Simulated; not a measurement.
# Structural relaxation of random alloy of the polar orthorhombic (Pca2_1) HfO2 with Si on Hf sites line, x = 0.125 (96 atoms), part 4 of 4

Wanted: the relaxed structure of random alloy of the polar orthorhombic (Pca2_1) HfO2 with Si on Hf sites line, x = 0.125 (96 atoms) and its electronic structure.

Kohn-Sham DFT, PBE, PAW (set soft_2), plane waves.

The cell: 28 Hf, 64 O and 4 Si. The host structure and its lattice constant were typed by rule, without a check against the phase diagram. Spin–orbit coupling is left out.

So far. Step 6 (K-mesh 2×3×3): Forces differ from those of the single point at the relaxed geometry by 0.067 meV/Å r.m.s. Step 7 (Coarser k-mesh (Γ alone)): Forces differ from those of the single point at the relaxed geometry by 11 meV/Å r.m.s.; the energy by +3.4 meV/atom, the pressure by +0.042 GPa and the gap by +0.043 eV.

## 8. Functional HSE06

HSE06 mixes in a quarter of exact exchange at short range, which counters self-interaction, at a higher cost.

This step: Kohn-Sham DFT, HSE06, PAW (set soft_2), plane waves.

Input file input.yaml:

```yaml
crystal:
  lattice:
    - [10.60713, 0.0606, 0.17694]
    - [0.05807, 10.06018, 0.03005]
    - [0.17056, 0.03023, 10.16325]
  atoms:
    [... the 96 atom lines of step 5 ...]
kpoints:
  mp_grid: { grid: [1, 1, 1] }
hamiltonian:
  xc: hse06
scf:
  occupations: { method: fermi_dirac, width: 0.025 }
output:
  forces: true
  stress: true
  populations: true
  dos:
    method: { smearing: { sigma: 0.08 } }
    de: 0.05
    projected: { site_lists: { Hf: [Hf], O: [O], Si: [Si] } }
  eigenvalues: true
```

Run with:

```bash
dft run input.yaml --threads 5 --pin off --max-ram 76800MiB --backend cuda --events-out ev --progress --plain --runs-dir out
```

Numbers of over 12 decimals in the logs are rounded to 6 here.

Log:

```text
Warning: output.stress: scf.convergence.dr2_threshold = 1e-7 eV (the SCF's general default) is looser than the 1.6e-9 eV advised for a printed stress (1e-10 eV for each atom of the cell: 96, of which 16 are counted). What an SCF threshold leaves in a stress goes as its square root, and in the free energy as the threshold itself, and one threshold admits the most on a small cell: [...]
Warning: output.stress: scf.exx.energy_threshold = 1e-6 eV is looser than the 1.6e-7 eV advised for a stress under a hybrid functional (1e-8 eV for each atom of the cell: 96, of which 16 are counted). Every SCF of the exchange loop can meet its threshold on dr2 while the loop round them stops early: [...]
exact exchange: scf.exx.singularity resolves to wigner_seitz, which cuts the screened interaction at the faces of the exchange supercell's Wigner-Seitz cell, so that each pair interacts once, at the shortest of its separations (the periodic images that this leaves out come, [...]
[...]
GPU FFT provider: cuFFT
GPU libraries: cuBLAS 13.8.2, cuFFT 12.4.0, cuSOLVER 12.3.4
Crystal: 96 atoms, lattice volume = 1084.168 Å³
Basis set: ecut = 420 eV, 21167 PW (Γ), exchange–correlation on 144×144×144 points (8 copies of the dense FFT grid, shifted against one another)
Bands: 677, of which v1, the nominal top of the filled ones, is band 564 counted from 1 (563 counted from 0)
Symmetry: 1 space group operations
[...]
k-points: 1
[...]
GPU buffer pool allocated for 373248 grid points (all kernels)
[...]
SCF iter   1: F=—  HF=-479216.483122 eV  |F-HF|=—  |Δ(HF+E_count)|=         —  Δρ=3.38e-3  dr2=1.16e-1  ethr=1.77e-3  ⟨swp⟩=6.0  Hψ=3393  notcnv=0  reapply=1
[...]
SCF iter   4: F=—  HF=-479216.504022 eV  |F-HF|=—  |Δ(HF+E_count)|=   3.21e-3  Δρ=4.90e-4  dr2=1.89e-3  ethr=5.60e-7  ⟨swp⟩=4.0  Hψ=1499  notcnv=0  defer=10
SCF iter   5: F=-479216.504504 eV  HF=-479216.504484 eV  |F-HF|=2.00e-5  |Δ(HF+E_count)|=   4.62e-4  Δρ=1.50e-4  dr2=1.61e-4  ethr=1.68e-7  ⟨swp⟩=5.0  Hψ=1479  notcnv=0  defer=2
SCF 1 stopped early in 5 iterations: F = -479216.504504 eV  dr2 = 1.61e-4
[...]
GPU FFT provider: cuFFT
GPU libraries: cuBLAS 13.8.2, cuFFT 12.4.0, cuSOLVER 12.3.4
[...]
GPU buffer pool allocated for 373248 grid points (all kernels)
[...]
Exchange kernel: α = 0.2500, screened, ω = 0.2079 Å⁻¹, Wigner–Seitz truncation, v(0) = 918.3273 eV·Å³, q-mesh 1×1×1, nearest image of the exchange supercell L = 10.06 Å, pair-density grid 54×50×50, without the augmentation charges, whose exchange is taken in its separable form (sized by the pseudopotential files, [...]
Frozen-core exchange: fock
SCF iter   1: F=—  HF=-479223.293349 eV  |F-HF|=—  |Δ(HF+E_count)|=         —  Δρ=1.09e-2  dr2=1.48e0  ethr=1.42e-7  ⟨swp⟩=7.0  Hψ=4389  notcnv=0  reapply=1
[...]
SCF iter   7: F=—  HF=-479222.171988 eV  |F-HF|=—  |Δ(HF+E_count)|=   6.22e-3  Δρ=2.08e-4  dr2=5.13e-4  ethr=1.81e-8  ⟨swp⟩=5.0  Hψ=2434  notcnv=0
SCF iter   8: F=-479222.171810 eV  HF=-479222.171834 eV  |F-HF|=2.43e-5  |Δ(HF+E_count)|=   1.54e-4  Δρ=4.17e-5  dr2=3.48e-5  ethr=1.81e-8  ⟨swp⟩=4.0  Hψ=1651  notcnv=0
SCF 2 stopped early in 8 iterations: F = -479222.171810 eV  dr2 = 3.48e-5
  Residual-converged pass: ⟨swp⟩=4.0  Hψ=1962  notcnv=0  max |occ|·‖R‖ = 5.9e-6 eV (tolerance 6.7e-6 eV)  dr2=3.55e-5  dr2_onsite=1.83e-6  max |Δocc| = 0.0e0
[...]
hybrid outer 1: dexx = +5.713e-1 eV, tail = 1.44e-2 eV
GPU FFT provider: cuFFT
GPU libraries: cuBLAS 13.8.2, cuFFT 12.4.0, cuSOLVER 12.3.4
GPU buffer pool allocated for 373248 grid points (all kernels)
[...]
Frozen-core exchange: fock
SCF iter   1: F=—  HF=-479222.144073 eV  |F-HF|=—  |Δ(HF+E_count)|=         —  Δρ=1.27e-4  dr2=1.06e-4  ethr=6.39e-6  ⟨swp⟩=9.0  Hψ=1387  notcnv=0
[...]
SCF iter   5: F=-479222.144208 eV  HF=-479222.144208 eV  |F-HF|=9.08e-9  |Δ(HF+E_count)|=   1.73e-7  Δρ=6.16e-6  dr2=1.41e-7  ethr=9.43e-11  ⟨swp⟩=5.0  Hψ=1673  notcnv=0  defer=1
SCF 3 stopped early in 5 iterations: F = -479222.144208 eV  dr2 = 1.41e-7
[...]
hybrid outer 2: dexx = +6.223e-5 eV, tail = 1.90e-6 eV, Δε = 9.56e-3 eV (about 2.70e-4 eV left of the loop's levels), ΔF = 7.70e-3 eV/Å (tail 2.57e-3)
GPU FFT provider: cuFFT
GPU libraries: cuBLAS 13.8.2, cuFFT 12.4.0, cuSOLVER 12.3.4
GPU buffer pool allocated for 373248 grid points (all kernels)
[...]
Frozen-core exchange: fock
SCF iter   1: F=—  HF=-479222.144201 eV  |F-HF|=—  |Δ(HF+E_count)|=         —  Δρ=5.03e-6  dr2=1.78e-7  ethr=8.43e-10  ⟨swp⟩=20.0  Hψ=2609  notcnv=1  reapply=1
[...]
SCF iter   3: F=-479222.144201 eV  HF=-479222.144201 eV  |F-HF|=4.95e-9  |Δ(HF+E_count)|=   3.85e-8  Δρ=8.67e-7  dr2=5.87e-9  ethr=7.76e-12 (applied; sched 1.00e-12)  ⟨swp⟩=9.0  Hψ=1311  notcnv=0
SCF 4 converged in 3 iterations: F = -479222.144201 eV  dr2 = 5.87e-9
[...]
hybrid SCF converged: 3 outer / 16 inner (+5 warm-up), last move |dexx| = 4.69e-8 eV, tail = 1.80e-8 eV
Stability not checked: this state was not tested for a lower state beside it, because the functional holds exact exchange (a hybrid, or Hartree-Fock), whose exchange loop this test does not read (fock_operator; see scf.lower_state_search)
Free energy (F): -479222.144201 eV
Frozen-core exchange: fock
[...]
Internal energy: -479222.144201 eV  (E = F + TS)
E sigma→0 (E₀):  -479222.144201 eV
Fermi energy:    15.321654 eV
[...]
Σ components = -479222.144201   (vs F -479222.144201, Δ=-5.82e-11)
--- Forces (eV/Å), atoms counted from 1 ---
  atom   1  Hf    -0.01148334    -0.09692683     0.11731676
  atom   2  Hf    -0.07876118     0.06215108     0.01526432
  atom   3  Hf     0.04252635     0.00527400    -0.07422901
  atom   4  Hf     0.00820052     0.02041181     0.05801771
[...]
atom  96  O      0.03440398     0.04998997     0.08913885
  max |Σ_I F_I| component: 3.32e-5 eV/Å
--- Stress (GPa, compression-positive) ---
       -5.699010       0.038267       0.111107
        0.038267      -6.088292       0.008155
        0.111107       0.008152      -5.986916
  P = ⅓ Tr σ = -5.9247 GPa (-59.247 kbar)
--- Band table (eV) ---
[...]
--- Löwdin populations: 96 sites ---
  site symbol       q [e]
     0     Hf     24.3549
     1     Hf     24.3929
     2     Hf     24.4392
[...]
95      O      6.7422
  spilling = 0.003427 (of n_electrons = 1128.000000)
```

Wall time 58 s (1 × NVIDIA H100 80GB HBM3 with 5 threads of AMD EPYC 7R13 (Zen 3), shared host); peak memory 5 GiB; 3.5 min of CPU time.

That memory is the host's; the program planned up to 5.5 GiB on the GPU.

The program notes that the exchange threshold is loose for the stress and the SCF threshold is loose for the stress.

Geometry and reference: those of the coarser k-mesh.

Forces differ from the reference by 95 meV/Å r.m.s.; the pressure by -6.0 GPa and the gap by +1.7 eV.

Read from the output:

| Property | Result |
| --- | --- |
| free energy | -479222.1442 eV |
| free energy per atom | -4991.8973 eV/atom |
| SCF cycles | 21 |
| pressure | -5.925 GPa |
| r.m.s. force component | 0.09888 eV/Å |
| longest force | 0.3956 eV/Å |
| Fermi energy | 15.32 eV |
| gap (highest filled to lowest empty level) | 5.997 eV |
| spilling of the projection | 0.003427 |

Length of the force by element and coordination:

| element | coordination | atoms | mean length of the force (eV/Å) | spread | least | most |
| --- | --- | --- | --- | --- | --- | --- |
| Hf | all | 28 | 0.115 | 0.0468 | 0.0462 | 0.197 |
| Hf | 7 | 20 | 0.120 | 0.0467 | 0.0542 | 0.197 |
| Hf | 8 | 8 | 0.102 | 0.0444 | 0.0462 | 0.169 |
| O | all | 64 | 0.156 | 0.114 | 0.0136 | 0.396 |
| O | 3 | 36 | 0.180 | 0.122 | 0.037 | 0.396 |
| O | 4 | 28 | 0.124 | 0.0927 | 0.0136 | 0.350 |
| Si | all | 4 | 0.0484 | 0.0073 | 0.0408 | 0.0562 |

Löwdin charges by element and coordination (they lack the spilled electrons, 0.040 e an atom on average):

```
element  coordination  atoms  mean charge (e)  spread   least    most
     Hf           all     28             1.60  0.0341    1.55    1.66
     Hf             7     20             1.60  0.0309    1.55    1.66
     Hf             8      8             1.63  0.0322    1.56    1.66
      O           all     64           -0.748  0.0313  -0.817  -0.706
      O             3     36           -0.745  0.0366  -0.817  -0.706
      O             4     28           -0.750  0.0223  -0.800  -0.723
     Si           all      4             1.70  0.0033    1.69    1.70
```

Density of states as counts of states in windows of 1 eV (from the Fermi level), total and the larger projections:

| from (eV) | to (eV) | total | O p | Hf d |
| --- | --- | --- | --- | --- |
| -14 | -11 | 0.0 | 0.0 | 0.0 |
| -11 | -10 | 3.7 | 2.4 | 0.3 |
| -10 | -9 | 4.3 | 2.8 | 0.3 |
| -9 | -8 | 30.6 | 21.9 | 4.9 |
| -8 | -7 | 65.8 | 48.8 | 12.8 |
| -7 | -6 | 64.8 | 50.9 | 9.8 |
| -6 | -5 | 72.3 | 61.4 | 7.3 |
| -5 | -4 | 74.5 | 66.4 | 5.6 |
| -4 | -3 | 66.9 | 62.7 | 2.6 |
| -3 | -2 | 1.1 | 1.1 | 0.0 |
| -2 | 2 | 0.0 | 0.0 | 0.0 |
| 2 | 3 | 1.4 | 0.1 | 1.2 |
| 3 | 4 | 39.5 | 3.4 | 32.9 |
| 4 | 5 | 63.3 | 6.2 | 51.7 |

Between -26 and -14 eV lie 520 more states.

The stored curve holds about 904 of the 1128 electrons; the rest, give or take the few that broadening carries across the Fermi level, lie in deeper levels below its range.

The levels nearest the highest filled one (over half full), pooled over k-points and spins:

```csv
level less the highest filled one (eV),occupation
-0.200,2
-0.172,2
-0.153,2
-0.120,2
-0.0825,2
0,2
6.00,0
6.06,0
6.15,0
6.24,0
6.28,0
6.33,0
```

## 9. Functional r2SCAN (500 eV)

The meta-GGA r2SCAN uses the kinetic energy density as well as the density and its gradient. Besides, the cutoff goes from 420 to 500 eV.

This step: Kohn-Sham DFT, r2SCAN, PAW (set soft_2), plane waves.

Changes to input.yaml since step 8:

```diff
@@ -8,5 +8,5 @@
 kpoints:
-  mp_grid: { grid: [1, 1, 1] }
+  mp_grid: { grid: [2, 2, 2] }
 hamiltonian:
-  xc: hse06
+  xc: r2scan
 scf:
```

Log:

```text
[...]
GPU FFT provider: cuFFT
GPU libraries: cuBLAS 13.8.2, cuFFT 12.4.0, cuSOLVER 12.3.4
Crystal: 96 atoms, lattice volume = 1084.168 Å³
Basis set: ecut = 500 eV, 27523 PW (Γ), exchange–correlation on 320×300×300 points (64 copies of the dense FFT grid, shifted against one another)
Bands: 677, of which v1, the nominal top of the filled ones, is band 564 counted from 1 (563 counted from 0)
Symmetry: 1 space group operations
[...]
k-points: 8
[...]
GPU buffer pool allocated for 450000 grid points (all kernels)
[...]
SCF iter   1: F=—  HF=-479652.341105 eV  |F-HF|=—  |Δ(HF+E_count)|=         —  Δρ=1.10e-2  dr2=1.19e0  dr2_τ=6.71e0  ethr=1.77e-3  ⟨swp⟩=6.0  Hψ=19169  notcnv=0  defer=624
[...]
SCF iter   9: F=—  HF=-479653.958796 eV  |F-HF|=—  |Δ(HF+E_count)|=   2.50e-7  Δρ=5.23e-6  dr2=2.42e-7  dr2_τ=2.03e-8  ethr=8.67e-11  ⟨swp⟩=2.0  Hψ=9078  notcnv=0  defer=850
SCF iter  10: F=-479653.958796 eV  HF=-479653.958796 eV  |F-HF|=8.96e-9  |Δ(HF+E_count)|=   4.00e-8  Δρ=1.49e-6  dr2=2.46e-8  dr2_τ=5.11e-9  ethr=8.87e-12  ⟨swp⟩=10.5  Hψ=24291  notcnv=0
SCF 1 converged in 10 iterations: F = -479653.958796 eV  dr2 = 2.46e-8
[...]
SCF converged after 10 iterations
Free energy (F): -479653.958796 eV
[...]
Internal energy: -479653.958796 eV  (E = F + TS)
E sigma→0 (E₀):  -479653.958796 eV
Fermi energy:    15.446857 eV
[...]
Σ components = -479653.958796   (vs F -479653.958796, Δ=0.00e0)
--- Forces (eV/Å), atoms counted from 1 ---
  atom   1  Hf    -0.01497630    -0.05181053     0.07291796
  atom   2  Hf    -0.05798978     0.04164829     0.00397963
  atom   3  Hf    -0.00472083     0.01771992    -0.03247497
  atom   4  Hf     0.02210622     0.03245932     0.02194628
[...]
atom  96  O      0.04159096     0.03233514     0.05880754
  max |Σ_I F_I| component: 4.76e-5 eV/Å
--- Stress (GPa, compression-positive) ---
       -5.684593       0.005369       0.059930
        0.005369      -6.001353       0.010961
        0.059930       0.010963      -5.945933
  P = ⅓ Tr σ = -5.8773 GPa (-58.773 kbar)
--- Band table (eV; the first three rows and the last of 8) ---
[...]
--- Löwdin populations: 96 sites ---
  site symbol       q [e]
     0     Hf     24.4169
     1     Hf     24.4504
     2     Hf     24.4928
[...]
95      O      6.7172
  spilling = 0.003219 (of n_electrons = 1128.000000)
```

It took 12 s on 1 × NVIDIA H100 80GB HBM3 with 5 threads; peak memory 3 GiB.

That memory is the host's; the program planned up to 21.7 GiB on the GPU.

Geometry and reference: those of the single point at the relaxed geometry.

Forces differ from those of the single point at the relaxed geometry by 75 meV/Å r.m.s.; the pressure by -5.9 GPa and the gap by +0.48 eV.

## 10. Functional PBEsol

PBEsol restores the gradient expansion of exchange for slowly varying densities and usually gives shorter bonds in solids than PBE.

This step: Kohn-Sham DFT, PBEsol, PAW (set soft_2), plane waves.

Changes to input.yaml since step 9:

```diff
@@ -10,3 +10,3 @@
 hamiltonian:
-  xc: r2scan
+  xc: pbesol
 scf:
```

Log:

```text
[...]
GPU FFT provider: cuFFT
GPU libraries: cuBLAS 13.8.2, cuFFT 12.4.0, cuSOLVER 12.3.4
Crystal: 96 atoms, lattice volume = 1084.168 Å³
Basis set: ecut = 420 eV, 21167 PW (Γ), exchange–correlation on 144×144×144 points (8 copies of the dense FFT grid, shifted against one another)
Bands: 677, of which v1, the nominal top of the filled ones, is band 564 counted from 1 (563 counted from 0)
Symmetry: 1 space group operations
[...]
k-points: 8
[...]
GPU buffer pool allocated for 373248 grid points (all kernels)
[...]
SCF iter   1: F=—  HF=-475288.798462 eV  |F-HF|=—  |Δ(HF+E_count)|=         —  Δρ=1.79e-2  dr2=2.92e0  ethr=1.77e-3  ⟨swp⟩=6.0  Hψ=18990  notcnv=0  defer=626
[...]
SCF iter   9: F=—  HF=-475288.082138 eV  |F-HF|=—  |Δ(HF+E_count)|=   4.09e-7  Δρ=6.84e-6  dr2=4.18e-7  ethr=8.87e-12  ⟨swp⟩=11.0  Hψ=26592  notcnv=0
SCF iter  10: F=-475288.082138 eV  HF=-475288.082138 eV  |F-HF|=1.46e-9  |Δ(HF+E_count)|=   1.45e-7  Δρ=1.69e-6  dr2=2.95e-8  ethr=8.87e-12  ⟨swp⟩=3.0  Hψ=19825  notcnv=0
SCF 1 converged in 10 iterations: F = -475288.082138 eV  dr2 = 2.95e-8
[...]
SCF converged after 10 iterations
Free energy (F): -475288.082138 eV
[...]
Internal energy: -475288.082138 eV  (E = F + TS)
E sigma→0 (E₀):  -475288.082138 eV
Fermi energy:    15.386406 eV
[...]
Σ components = -475288.082138   (vs F -475288.082138, Δ=0.00e0)
--- Forces (eV/Å), atoms counted from 1 ---
  atom   1  Hf    -0.01380747    -0.01942476     0.03623055
  atom   2  Hf    -0.05626980    -0.02121239    -0.00564262
  atom   3  Hf     0.01872663     0.04527153    -0.00426227
  atom   4  Hf     0.00292749     0.03780990     0.00007767
[...]
atom  96  O     -0.00037114     0.02588209     0.01492410
  max |Σ_I F_I| component: 3.39e-5 eV/Å
--- Stress (GPa, compression-positive) ---
       -7.079369       0.038304       0.105499
        0.038304      -7.071585      -0.015719
        0.105499      -0.015719      -7.148060
  P = ⅓ Tr σ = -7.0997 GPa (-70.997 kbar)
--- Band table (eV; the first three rows and the last of 8) ---
[...]
--- Löwdin populations: 96 sites ---
  site symbol       q [e]
     0     Hf     24.5483
     1     Hf     24.5795
     2     Hf     24.6195
[...]
95      O      6.6534
  spilling = 0.003201 (of n_electrons = 1128.000000)
```

Elapsed: 12 s, on 1 × NVIDIA H100 80GB HBM3 with 5 threads; peak memory 2.6 GiB; 27 s of CPU time.

That memory is the host's; the program planned up to 19.8 GiB on the GPU.

Geometry and reference: those of the single point at the relaxed geometry.

Forces differ from those of the single point at the relaxed geometry by 40 meV/Å r.m.s.; the pressure by -7.1 GPa and the gap by -0.092 eV.

## 11. What each setting buys

Each row is set against the single point at the relaxed geometry (Kohn-Sham DFT, PBE, PAW (set soft_2), plane waves; r.m.s. force component 0.00339 eV/Å). Energies are set beside the reference only for runs with its functional, potentials and electron count. Times are for 1 × NVIDIA H100 80GB HBM3 with 5 threads of AMD EPYC 7R13 (Zen 3), shared host. The reference's time includes grids, which some other runs skip.

| run | Δ force, r.m.s. (meV/Å) | Δ energy (meV/atom) | Δ pressure (GPa) | Δ gap (eV) | cycles | time | host memory (GiB) | planned on the GPU (GiB) |
| --- | --- | --- | --- | --- | --- | --- | --- | --- |
| reference | - | - | - | - | 9 | 8.8 s | 2.6 | 20 |
| k-mesh 2×3×3 | 0.067 | -0.0199 | -4.0e-4 | 0.0029 | 9 | 11 s | 2.6 | 30 |
| coarser k-mesh (Γ alone) | 10.9 | 3.35 | 0.0416 | 0.0435 | 9 | 3.9 s | 1.2 | 4.5 |
| functional r2SCAN (500 eV) | 75.1 | - | -5.89 | 0.479 | 10 | 12 s | 3.0 | 22 |
| functional PBEsol | 39.8 | - | -7.11 | -0.0921 | 10 | 12 s | 2.6 | 20 |

## 12. What came out

* energy change in the relaxation: -163.7 meV/atom
* r.m.s. displacement: 0.508 Å
* largest displacement: 1.1 Å
* free energy per atom: -4991.8407 eV/atom
* density: 9.395 g/cm³
* pressure: 0.008015 GPa
* r.m.s. force component: 0.00339 eV/Å
* gap (highest filled to lowest empty level): 4.295 eV
* wall time of the 8 DFT runs: 3.4 min

In words: Relaxation lowers the energy by 164 meV/atom and moves atoms by 0.51 Å r.m.s.; the r.m.s. force component goes from 0.84 to 0.0034 eV/Å. Displacements are taken in the final cell, so they leave out its strain. By the final cutoffs 13 of 204 bonded pairs parted and 29 joined. The cell grew by 2.9 % in volume. First to last step the energy falls by 15.716 eV, across changes of basis; the largest move, 1.10 Å, is that of O43. The O-Si bonds change most in mean length: from 2.050 Å (spread 0.028) to 1.681 Å (spread 0.012), and their number from 8 to 16. By these cutoffs 71 % of Hf atoms have 7, 56 % of O atoms have 3 and all Si atoms have 4 bonded neighbours. Between filled and empty levels lie 4.30 eV (on the run's k-points); a semilocal functional tends to put such gaps too low.

Among the changes of functional, dispersion, potentials or spin set against this reference, functional r2SCAN (500 eV) moves the forces most, by 75 meV/Å r.m.s.

[Logs are printed without paths, hosts, clocks, repeated set-up lines and the standing remarks that a program may print on its own settings, such as how far it seeks lower states.]

[Hosts, paths, dates, database ids (printed as entryN), source tags and the programs' standing remarks are cut or masked in the printed files.]
